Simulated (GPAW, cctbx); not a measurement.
## By hand: from a DFT structure factor to an extinction distance in KTaO3

KTaO3, Pm-3m (no. 221), a = 4.0304 Å, b = 4.0304 Å, c = 4.0304 Å, α = 90.00°, β = 90.00°, γ = 90.00°.

| atom | mult. | x | y | z |
| --- | --- | --- | --- | --- |
| Ta1 | 1 | 1/2 | 1/2 | 1/2 |
| K1 | 1 | 0 | 0 | 0 |
| O1 | 3 | 0 | 1/2 | 1/2 |

The structure was built from the perovskite structure type, with a starting volume within about 10 % of a database entry's, and then relaxed; it need not be the stable form.

A DFT run (GPAW, PBE, 550 eV, 5×5×5 k-points, Fermi–Dirac width 0.05 eV) gives the static X-ray structure factor of 011 as 71.308 e for the conventional cell; superposed free atoms give 71.813 e. **Problem.** Find the Fourier component V of the crystal potential and the two-beam extinction distance at 120 kV in both cases.

## Step 1: Geometry

The cell volume is Ω = 65.47 Å³ and d(011) = 2.8499 Å, so g = 1/d = 0.3509 Å⁻¹.

## Step 2: The nuclei

Electrons feel nuclei as well as electrons, so the nuclear charges are summed with the same phases.

Phase sums Σ exp(2πi h·x), turned so that the total is real and positive: Ta +1.000, K +1.000, O -1.000. Then F_Z = 73 × (+1.000) + 19 × (+1.000) + 8 × (-1.000) = 84.00 e. The electron term has the same sign for this reflection.

## Step 3: Mott–Bethe

Poisson's equation, term by term, gives V = (e/4πε₀)(F_Z − F)/(πΩg²), with e/4πε₀ = 14.3996 V Å.

The prefactor is 14.3996 × 2.8499²/(π × 65.47) = 0.56861 V per electron. Free atoms: (84.00 − 71.813) × 0.56861 = 6.930 V. Crystal: (84.00 − 71.308) × 0.56861 = 7.217 V. F changes by -0.70 % and V by +4.1 %: the same 0.50 e is measured against F_Z − F = 12.2 e in place of F = 71.8 e.

## Step 4: Extinction distance

In the two-beam case ξ = 1/(λU) with U = 2γm₀eV/h², that is ξ = 150.41 V Å²/(γλV).

At 120 kV, λ = 0.03349 Å and γ = 1.2348. Free atoms: ξ = 525 Å. Crystal: ξ = 504 Å. The thickness fringes go as sin²(πt/ξ), so the two patterns slip by a quarter of a period when t|1/ξ₁ − 1/ξ₀| = 1/4, at t ≈ 317 nm. Thermal motion, absorption and many-beam coupling, left out here, change a real pattern.

## Step 5: Answer

V(011) is 7.22 V against 6.93 V, and ξ is 504 against 525 Å. Limits: static atoms, two beams.

What the underlying runs cost (KTaO3), on shared hosts:

| program | run | level | atoms | k-mesh | cutoff | hardware | wall time |
| --- | --- | --- | --- | --- | --- | --- | --- |
| GPAW | relaxation | PBE | 5 | 4×4×4 | 900 eV | 4 MPI ranks of Arm Neoverse V2 | 26 s |
| GPAW | SCF and density | PBE | 5 | 5×5×5 | 550 eV | 4 MPI ranks of Arm Neoverse V2 | 7.9 s |
| cctbx | structure factors | – | – | – | – | 1 thread of Arm Neoverse V2 | 0.26 s |

Each time is that of one step. Some steps read the files of earlier runs, which need not all be listed here.
